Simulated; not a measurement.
# 3-layer H-GeGe-H chair (AA) in a perpendicular field

What dipole does a perpendicular field induce in the 3-layer H-GeGe-H chair (AA), and does the gap follow? A positive field points along +c.

Method: plane-wave DFT, PBE-D3(BJ), built-in PAW.

**1. Set-up**

The cell holds 12 atoms: 6 H and 6 Ge. Its edges and angles: a = 3.960 Å, b = 3.960 Å, c = 63.160 Å, α = 90.0°, β = 90.0°, γ = 120.0°. Regions: layer 1: H-GeGe-H chair, 4 atoms (2 H and 2 Ge); layer 2: H-GeGe-H chair, 4 atoms (2 H and 2 Ge); layer 3: H-GeGe-H chair, 4 atoms (2 H and 2 Ge). Vacuum lies along c.

**2. Relaxation**

The starting cell is a guess, so the in-plane lattice and the atoms are relaxed first, with the slab cut off from its images along the normal.

input.yaml reads:

```yaml
crystal:
  lattice:
    - [3.96, 0.0, 0.0]
    - [-1.98, 3.429460599, 0.0]
    - [0.0, 0.0, 63.1600000011]
  atoms:
    - { symbol: H, position: [0.6666666667, 0.3333333333, 0.3728625712] }
    - { symbol: Ge, position: [0.6666666667, 0.3333333333, 0.3967701077] }
    - { symbol: Ge, position: [0.3333333333, 0.6666666667, 0.4094363521] }
    - { symbol: H, position: [0.3333333333, 0.6666666667, 0.4333438886] }
    - { symbol: H, position: [0.6666666667, 0.3333333333, 0.4697593413] }
    - { symbol: Ge, position: [0.6666666667, 0.3333333333, 0.4936668778] }
    - { symbol: Ge, position: [0.3333333333, 0.6666666667, 0.5063331222] }
    - { symbol: H, position: [0.3333333333, 0.6666666667, 0.5302406587] }
    - { symbol: H, position: [0.6666666667, 0.3333333333, 0.5666561114] }
    - { symbol: Ge, position: [0.6666666667, 0.3333333333, 0.5905636479] }
    - { symbol: Ge, position: [0.3333333333, 0.6666666667, 0.6032298923] }
    - { symbol: H, position: [0.3333333333, 0.6666666667, 0.6271374288] }
  periodic: [true, true, false]
kpoints:
  mp_grid: { grid: [12, 12, 1] }
hamiltonian:
  xc: pbe
  dispersion: d3bj
scf:
  occupations: { method: fermi_dirac, width: 0.05 }
  convergence: { dr2_threshold: 1.0e-09 }
relax:
  f_tol: 0.004
  max_steps: 90
  cell: {}
output:
  write_potential: true
  write_density: true
  volumetric_format: npy
```

The run is started by

```sh
$ dft run input.yaml --threads 4 --pin off --max-ram 8192MiB --backend cpu --events-out ev --progress --plain --runs-dir out
```

Numbers of over 12 decimals in the logs are rounded to 6 here.

The program printed:

```text
Warning: relax.cell: scf.convergence.dr2_threshold = 1e-9 eV is looser than the 1.76698321104e-10 eV advised for a relaxation that steers and ends on the stress (1e-10 eV for each atom of the cell: 12, times the square of relax.cell.stress_2d_tol = 0.05 N/m over 26.1 Å (the atoms' height at the walk's start and 5 Å past either face), 1.919e-2 GPa, over a crystal's default 0.05). What an SCF threshold leaves in a stress goes as its square root, and in the free energy as the threshold itself, and one threshold admits the most on a small cell: [figures from the program's tests cut] Set scf.convergence.dr2_threshold to 1.76698321104e-10 eV or tighter. [rest of the remark cut]
Engine: dft, x86_64-unknown-linux-gnu
Pseudopotentials: kind: paw
Pseudopotential: H, paw, valence charge 1, recommended cutoff 420 eV (normal), H.paw
Pseudopotential: Ge, paw, valence charge 14, recommended cutoff 420 eV (normal), Ge.paw
Functional definition: PBE
  parameter kappa = 0.804
  parameter beta = 0.066725
  exchange = pbe_x(kappa = kappa, mu = beta*pi^2/3)
  correlation = pbe_c(beta = beta)
Crystal: 12 atoms, lattice volume = 857.755 Å³
Basis set: ecut = 420 eV, 16939 PW (Γ), exchange–correlation on 54×54×864 points (8 copies of the dense FFT grid, shifted against one another)
Bands: 57, of which v1, the nominal top of the filled ones, is band 45 counted from 1 (44 counted from 0)
Symmetry: 12 space group operations
Space group: P-3m1 (ITA 164), of the structure as read, at distance tolerance 9.5e-5 Å
k-points: 19 of 144
Non-local potential: H, projectors of the file, l = 0: 2, l = 1: 1
Non-local potential: Ge, projectors of the file, l = 0: 2, l = 1: 2, l = 2: 3, l = 3: 1
PAW form: soft (Blöchl's): semilocal exchange-correlation on the pseudo side does not see the compensation charge
PAW one-centre angular grid: H, 110 points (default); XC on 64 Gauss nodes
PAW one-centre angular grid: Ge, 590 points (default); XC on 64 Gauss nodes
Initial density: superposition of atomic densities (neutral atoms: chi_scale 0, normalization atom), corrected by the library's trained network
Initial wavefunctions: pseudopotential atomic-orbital guess
Functional: x = pbe(κ = 0.804, μ = 0.219515), c = pbe(β = 0.066725)
SCF iter   1: F=—  HF=-25864.978294 eV  |F-HF|=—  |Δ(HF+E_count)|=         —  Δρ=7.25e-4  dr2=9.24e-3  ethr=1.77e-3  ⟨swp⟩=10.5  Hψ=5282  notcnv=0  defer=16
preconditioner: auto → Resta (q_TF=auto, 1.874 Å⁻¹)  ε∞=1.5  [insulator: Δε(μ)=1.360 eV  Ē_g=9.413 eV  σ=0.050 eV  W_gap=1.00  n_scr=78 (ndim 8)  ℏωp=6.9 eV  f_vac=0.738  D(μ)=0.00/eV (n_scr^D=0)  ε∞_Penn≈1.5  vacuum switching on, ρ_ref=6.4e-3 e/Å³]
SCF iter   2: F=—  HF=-25864.974026 eV  |F-HF|=—  |Δ(HF+E_count)|=   4.27e-3  Δρ=4.67e-4  dr2=3.23e-3  ethr=1.03e-5  ⟨swp⟩=3.0  Hψ=2584  notcnv=0  defer=69
SCF iter   3: F=—  HF=-25864.974448 eV  |F-HF|=—  |Δ(HF+E_count)|=   4.22e-4  Δρ=1.76e-4  dr2=7.67e-4  ethr=3.59e-6  ⟨swp⟩=2.2  Hψ=1940  notcnv=0  defer=69
SCF iter   4: F=—  HF=-25864.975335 eV  |F-HF|=—  |Δ(HF+E_count)|=   8.86e-4  Δρ=1.23e-4  dr2=1.92e-4  ethr=8.52e-7  ⟨swp⟩=2.7  Hψ=1875  notcnv=0  defer=69
SCF iter   5: F=—  HF=-25864.975508 eV  |F-HF|=—  |Δ(HF+E_count)|=   1.74e-4  Δρ=6.07e-5  dr2=2.41e-5  ethr=2.14e-7  ⟨swp⟩=3.5  Hψ=2058  notcnv=0  defer=69
SCF iter   6: F=—  HF=-25864.975370 eV  |F-HF|=—  |Δ(HF+E_count)|=   1.39e-4  Δρ=8.69e-6  dr2=8.63e-7  ethr=2.67e-8  ⟨swp⟩=2.3  Hψ=1930  notcnv=0  defer=69
SCF iter   7: F=—  HF=-25864.975453 eV  |F-HF|=—  |Δ(HF+E_count)|=   8.36e-5  Δρ=2.70e-6  dr2=7.11e-8  ethr=9.58e-10  ⟨swp⟩=2.9  Hψ=2123  notcnv=0  defer=70
SCF iter   8: F=—  HF=-25864.975454 eV  |F-HF|=—  |Δ(HF+E_count)|=   4.37e-7  Δρ=8.85e-7  dr2=6.11e-9  ethr=7.90e-11  ⟨swp⟩=2.7  Hψ=2021  notcnv=0  defer=70
SCF iter   9: F=-25864.975454 eV  HF=-25864.975454 eV  |F-HF|=6.99e-9  |Δ(HF+E_count)|=   7.97e-8  Δρ=2.46e-7  dr2=4.80e-10  ethr=1.11e-12  ⟨swp⟩=9.8  Hψ=6851  notcnv=0
SCF 1 converged in 9 iterations: F = -25864.975454 eV  dr2 = 4.80e-10
  greatest PAW one-centre occupation: 0.998 electrons in one spin orbital (limit 2), on the Ge atom at site 9 (counted from 0), in its partial waves of l = 2
relax step   1: F+E_penalty+E_count = -25864.97545380 eV  Δ(F+E_penalty+E_count) = +0.000e0 eV  max|allowed force component| = 7.480e-1 eV/Å  Δτ_max = 0.0000 Å  P = +3.160 N/m  Ω = 857.755 Å³  fix = [c, alpha, beta]  reactions: c +0.000 N/m  (9 SCF iters, accepted)
Crystal: 12 atoms, lattice volume = 887.169 Å³
Basis set: ecut = 420 eV, 17431 PW (Γ), exchange–correlation on 54×54×864 points (8 copies of the dense FFT grid, shifted against one another)
Initial density: handed on by an earlier stage of this run
Initial wavefunctions: those handed on with the density
iter 1 solved again at ethr=4.44e-4 eV; its pass at ethr=3.10e-3 eV (dr2=3.99e-1 eV) is discarded
SCF iter   1: F=—  HF=-25865.164242 eV  |F-HF|=—  |Δ(HF+E_count)|=         —  Δρ=8.52e-3  dr2=4.17e-1  ethr=4.44e-4  ⟨swp⟩=2.8  Hψ=5757  notcnv=0
preconditioner: auto → Resta (q_TF=auto, 1.863 Å⁻¹)  ε∞=1.5  [insulator: Δε(μ)=1.058 eV  Ē_g=9.290 eV  σ=0.050 eV  W_gap=1.00  n_scr=90 (ndim 8)  ℏωp=6.8 eV  f_vac=0.745  D(μ)=0.00/eV (n_scr^D=0)  ε∞_Penn≈1.5  vacuum switching on, ρ_ref=6.3e-3 e/Å³]
SCF iter   2: F=—  HF=-25865.121561 eV  |F-HF|=—  |Δ(HF+E_count)|=   4.27e-2  Δρ=3.53e-3  dr2=1.05e-1  ethr=4.44e-4  ⟨swp⟩=4.8  Hψ=2212  notcnv=0  defer=20
SCF iter   3: F=—  HF=-25865.113325 eV  |F-HF|=—  |Δ(HF+E_count)|=   8.24e-3  Δρ=2.21e-3  dr2=5.10e-2  ethr=1.16e-4  ⟨swp⟩=4.3  Hψ=1853  notcnv=0  defer=69
SCF iter   4: F=—  HF=-25865.106844 eV  |F-HF|=—  |Δ(HF+E_count)|=   6.48e-3  Δρ=2.00e-4  dr2=4.40e-4  ethr=5.67e-5  ⟨swp⟩=3.2  Hψ=1629  notcnv=0  defer=66
SCF iter   5: F=—  HF=-25865.106840 eV  |F-HF|=—  |Δ(HF+E_count)|=   4.00e-6  Δρ=7.59e-5  dr2=6.26e-5  ethr=4.89e-7  ⟨swp⟩=3.1  Hψ=2030  notcnv=0  defer=66
SCF iter   6: F=—  HF=-25865.106665 eV  |F-HF|=—  |Δ(HF+E_count)|=   1.75e-4  Δρ=2.70e-5  dr2=6.01e-6  ethr=6.96e-8  ⟨swp⟩=2.6  Hψ=1919  notcnv=0  defer=66
SCF iter   7: F=—  HF=-25865.106767 eV  |F-HF|=—  |Δ(HF+E_count)|=   1.03e-4  Δρ=5.50e-6  dr2=2.08e-7  ethr=6.67e-9  ⟨swp⟩=2.7  Hψ=1462  notcnv=0  defer=67
SCF iter   8: F=—  HF=-25865.106768 eV  |F-HF|=—  |Δ(HF+E_count)|=   2.18e-7  Δρ=1.20e-6  dr2=9.88e-9  ethr=2.32e-10  ⟨swp⟩=2.9  Hψ=2056  notcnv=0  defer=67
SCF iter   9: F=—  HF=-25865.106768 eV  |F-HF|=—  |Δ(HF+E_count)|=   4.54e-8  Δρ=4.30e-7  dr2=2.76e-9  ethr=1.11e-12  ⟨swp⟩=10.5  Hψ=7048  notcnv=0
[...]
relax step  10: F+E_penalty+E_count = -25865.24335295 eV  Δ(F+E_penalty+E_count) = -2.541e-5 eV  max|allowed force component| = 6.857e-4 eV/Å  Δτ_max = 0.0035 Å  P = -0.005 N/m  Ω = 895.936 Å³  energy of the carried Pulay correction = -4.496e-3 eV  fix = [c, alpha, beta]  reactions: c -0.000 N/m  (7 SCF iters, accepted)
Basis set: ecut = 420 eV, 17539 PW (Γ), exchange–correlation on 60×60×864 points (8 copies of the dense FFT grid, shifted against one another)
Initial wavefunctions: pseudopotential atomic-orbital guess (no wavefunctions were taken with the density)
iter 1 solved again at ethr=5.80e-7 eV; its pass at ethr=3.10e-3 eV (dr2=5.22e-4 eV) is discarded
SCF iter   1: F=—  HF=-25865.162072 eV  |F-HF|=—  |Δ(HF+E_count)|=         —  Δρ=5.45e-4  dr2=9.52e-5  ethr=5.80e-7  ⟨swp⟩=5.0  Hψ=8804  notcnv=0  defer=1
preconditioner: auto → Resta (q_TF=auto, 1.860 Å⁻¹)  ε∞=1.3  [insulator: Δε(μ)=0.910 eV  Ē_g=21.915 eV  σ=0.050 eV  W_gap=1.00  n_scr=90 (ndim 8)  ℏωp=11.8 eV  f_vac=0.764  D(μ)=0.00/eV (n_scr^D=0)  ε∞_Penn≈1.3  vacuum switching on, ρ_ref=3.5e-2 e/Å³]
SCF iter   2: F=—  HF=-25865.218113 eV  |F-HF|=—  |Δ(HF+E_count)|=   5.60e-2  Δρ=2.73e-4  dr2=5.45e-5  ethr=1.06e-7  ⟨swp⟩=3.3  Hψ=1965  notcnv=0  defer=5
SCF iter   3: F=—  HF=-25865.236669 eV  |F-HF|=—  |Δ(HF+E_count)|=   1.86e-2  Δρ=1.52e-4  dr2=2.55e-5  ethr=6.05e-8  ⟨swp⟩=2.8  Hψ=1572  notcnv=0  defer=9
SCF iter   4: F=—  HF=-25865.245114 eV  |F-HF|=—  |Δ(HF+E_count)|=   8.45e-3  Δρ=6.88e-5  dr2=2.61e-6  ethr=2.83e-8  ⟨swp⟩=3.1  Hψ=1559  notcnv=0  defer=11
SCF iter   5: F=—  HF=-25865.248032 eV  |F-HF|=—  |Δ(HF+E_count)|=   2.92e-3  Δρ=1.56e-5  dr2=2.57e-7  ethr=2.90e-9  ⟨swp⟩=3.2  Hψ=1691  notcnv=0  defer=23
SCF iter   6: F=—  HF=-25865.248289 eV  |F-HF|=—  |Δ(HF+E_count)|=   2.57e-4  Δρ=2.16e-6  dr2=1.21e-8  ethr=2.86e-10  ⟨swp⟩=3.3  Hψ=1803  notcnv=0  defer=26
SCF iter   7: F=—  HF=-25865.248300 eV  |F-HF|=—  |Δ(HF+E_count)|=   1.16e-5  Δρ=3.40e-7  dr2=1.19e-9  ethr=1.34e-11  ⟨swp⟩=3.4  Hψ=1886  notcnv=0  defer=27
iter 8 met the thresholds in force, and the SCF goes on: an eigenvalue changes by 1.46 meV, over its tolerance of 1.03 meV (output.eigenvalues, Limitations)
SCF iter   8: F=-25865.248301 eV  HF=-25865.248301 eV  |F-HF|=2.41e-9  |Δ(HF+E_count)|=   4.70e-7  Δρ=7.75e-8  dr2=7.03e-11  ethr=1.11e-12  ⟨swp⟩=21.3  Hψ=7920  notcnv=0
SCF iter   9: F=-25865.248301 eV  HF=-25865.248301 eV  |F-HF|=9.35e-10  |Δ(HF+E_count)|=   1.67e-9  Δρ=2.23e-8  dr2=9.50e-12  ethr=1.00e-12  ⟨swp⟩=6.2  Hψ=5218  notcnv=0
SCF 11 converged in 9 iterations: F = -25865.248301 eV  dr2 = 9.50e-12
relax step  11: F+E_penalty+E_count = -25865.24830082 eV  Δ(F+E_penalty+E_count) = -4.948e-3 eV  max|allowed force component| = 1.260e-3 eV/Å  Δτ_max = 0.0000 Å  P = +0.027 N/m  Ω = 895.936 Å³  fix = [c, alpha, beta]  reactions: c +0.000 N/m  stress off target by 2.67e-2 N/m on what of the cell is left free  SCF on the basis re-selected at this cell (its energy is not comparable with the rows above)  (9 SCF iters)
basis re-selected at this cell: Δ(F+E_penalty+E_count) = -4.948e-3 eV, ΔP = +0.032 N/m vs the last step (what re-selecting the basis moved, of the pressure what is left beyond the Pulay correction that the steps carried, after the strain that the cell walked since its last selection, with what the two solves' SCF thresholds leave and, on support functions, any second-order correction that the steps lacked; it is no measure of the basis error at this ecutwfc). The dense FFT grid was sized anew with the basis: this SCF ran on 30×30×432 points, the steps before it on 27×27×432, so part of this shift can come from that change (see relax.cell in the input reference). [rest of the remark cut]
WARN: The output density's exchange-correlation potential varies sharply where the density is thin. Do not read a vacuum level from v_tot or v_xc, or from such a field of the output density. On a cell that repeats whose density bears no net charge and no dipole along the vacuum's axis use v_es (v_loc + v_h of the components); under efield.dipole_correction with no amplitude use v_es + v_field, which holds any externa [...]
SCF converged after 9 iterations
an eigenvalue changed by more than its tolerance at an iteration that met the thresholds in force, so the SCF went on 1 time: the last check found none over its tolerance
Free energy (F): -25865.248301 eV
Harris-Foulkes:  -25865.248301 eV  (|F-HF|=9.35e-10)
Internal energy: -25865.248298 eV  (E = F + TS)
E sigma→0 (E₀):  -25865.248299 eV
Entropy (-TS):   -0.000003 eV (-0.000 meV/atom)
Fermi energy:    -4.404328 eV
--- Per-component energies (eV) ---
  E_band       = -2020.797700
  E_kinetic    = 746.182507
  E_local      = -593936.316777  (includes V_loc(G=0)·N_el)
  E_nonlocal   = 2525.107258
  E_hartree    = 295493.963966
  E_xc         = -504.388642
  E_vxc        = -453.289697  (∫ρ·V_xc dr)
  E_paw        = -12127.206990  (= ΣΔE_a)
  E_vpaw       = -1890.402402  (= ΣTr[D̂ρ^β])
  E_aug_tail   = -0.005754  (compensation charges beyond the density's cutoff)
  E_ewald      = 281938.817866
  E_disp       = -1.401732  (pairwise vdW)
  E_smearing   = -0.000003  (= −TS)
  E_closure    = -0.000000  (closes the sum)
  Σ components = -25865.248301   (vs F -25865.248301, Δ=0.00e0)
--- Forces (eV/Å), atoms counted from 1 ---
  atom   1  H      0.00000000     0.00000000     0.00113232
  atom   2  Ge    -0.00000000    -0.00000000    -0.00117030
  atom   3  Ge     0.00000000     0.00000000     0.00121882
  atom   4  H     -0.00000000    -0.00000000    -0.00103370
  atom   5  H      0.00000000     0.00000000     0.00126042
  atom   6  Ge    -0.00000000    -0.00000000    -0.00029079
  atom   7  Ge     0.00000000     0.00000000     0.00029079
  atom   8  H      0.00000000    -0.00000000    -0.00126042
  atom   9  H      0.00000000     0.00000000     0.00103370
  atom  10  Ge    -0.00000000    -0.00000000    -0.00121882
  atom  11  Ge     0.00000000     0.00000000     0.00117030
  atom  12  H      0.00000000    -0.00000000    -0.00113232
  max |Σ_I F_I| component: 3.69e-17 eV/Å
--- 2D stress c σ (N/m, compression-positive) ---
        0.026688      -0.000000       0.000000
       -0.000000       0.026688       0.000000
        0.000000       0.000000       0.000000
  P = ½ c Tr σ = 0.0267 N/m
--- Band table (eV; the first three rows and the last of 19) ---
  k-point 0: bands = [... 41 lower, -4.9251, -4.9251, -4.8954, -4.8954, -3.9818, -3.7274, -3.6266, -0.9595, ... 8 higher]
  k-point 1: bands = [... 41 lower, -5.6776, -5.1341, -5.0823, -5.0513, -3.1015, -2.9820, -2.9458, -1.0700, ... 8 higher]
  k-point 2: bands = [... 41 lower, -6.5168, -5.4975, -5.4431, -5.4097, -2.5714, -2.4815, -2.3652, -1.0408, ... 8 higher]
  k-point 18: bands = [... 41 lower, -8.0126, -8.0126, -7.6191, -7.6191, -1.3133, -1.1434, -1.1434, -0.6764, ... 8 higher]
  the weakly bound empty levels are not read free of the cell's end (no_gap_told)
--- Relaxed structure (10 steps of the walk, 10 accepted, 1 SCFs on fresh bases) ---
  F+E_penalty+E_count = -25865.24830082 eV   max|allowed force component| = 1.260e-3 eV/Å   (the final SCF, on the basis selected at the relaxed cell)
  cell:  # Å, volume = 895.9359 Å³
    - [4.047176, 0, 0]
    - [-2.023588, 3.504957, 0]
    - [0, 0, 63.1600000011]
  atoms:
    - { symbol: H, position: [0.666667, 0.333333, 0.393036] }
    - { symbol: Ge, position: [0.666667, 0.333333, 0.417588] }
    - { symbol: Ge, position: [0.333333, 0.666667, 0.429229] }
    - { symbol: H, position: [0.333333, 0.666667, 0.453721] }
    - { symbol: H, position: [0.666667, 0.333333, 0.469723] }
    - { symbol: Ge, position: [0.666667, 0.333333, 0.494219] }
    - { symbol: Ge, position: [0.333333, 0.666667, 0.505781] }
    - { symbol: H, position: [0.333333, 0.666667, 0.530277] }
    - { symbol: H, position: [0.666667, 0.333333, 0.546279] }
    - { symbol: Ge, position: [0.666667, 0.333333, 0.570771] }
    - { symbol: Ge, position: [0.333333, 0.666667, 0.582412] }
    - { symbol: H, position: [0.333333, 0.666667, 0.606964] }
```

Elapsed: 5.5 min, on 4 threads of Intel Xeon at 2.50GHz (Skylake/Cascade Lake), shared host; peak memory 2.1 GiB; 20 min of CPU time.

The steps of the relaxation:

```
step  energy less that of the first step (eV)  largest force component (eV/Å)  volume (Å³)
   1                                   0.0000                          0.7480       857.75
   2                                  -0.1313                          0.2198       887.17
   3                                  -0.1638                          0.0793       896.96
   4                                  -0.1901                          0.0993       897.88
   5                                  -0.2190                          0.0453       893.50
   6                                  -0.2426                          0.0186       892.20
   7                                  -0.2602                          0.0186       893.25
   8                                  -0.2679                          0.0065       895.00
   9                                  -0.2679                          0.0062       896.10
  10                                  -0.2679                          0.0007       895.94
 11*                                  -0.2728                          0.0013       895.94
```

Relaxation steps marked * repeat the geometry before them on a plane-wave basis chosen anew for their cell, so energy and pressure can jump there.

The run keeps the 12 symmetry operations that it works with, so distortions that break them were not tested.

```
cell as run  before  after  change
      a (Å)   3.960  4.047  +2.2 %
      b (Å)   3.960  4.047  +2.2 %
```

The atoms that moved most (Å, along periodic axes as changes of fractional coordinates times the final cell, across vacuum about the mean position):

```
atom     dx     dy      dz  length
Ge11  0.000  0.000  -1.315   1.315
 Ge2  0.000  0.000   1.315   1.315
  H9  0.000  0.000  -1.287   1.287
  H4  0.000  0.000   1.287   1.287
  H1  0.000  0.000   1.274   1.274
 H12  0.000  0.000  -1.274   1.274
Ge10  0.000  0.000  -1.250   1.250
 Ge3  0.000  0.000   1.250   1.250
```

The lattice constant a goes from 3.960 to 4.047 Å.

[end of part 1 of 3]

[Logs are printed without paths, hosts, clocks, repeated set-up lines and the standing remarks that a program may print on its own settings, such as how far it seeks lower states.]

[Hosts, paths, dates, database ids (printed as entryN), source tags and the programs' standing remarks are cut or masked in the printed files.]

[Maps of the electrostatic potential energy from the program leave out the sawtooth potential of an applied field or a dipole correction, so their vacuum need not be flat; planar profiles and work functions include it.]
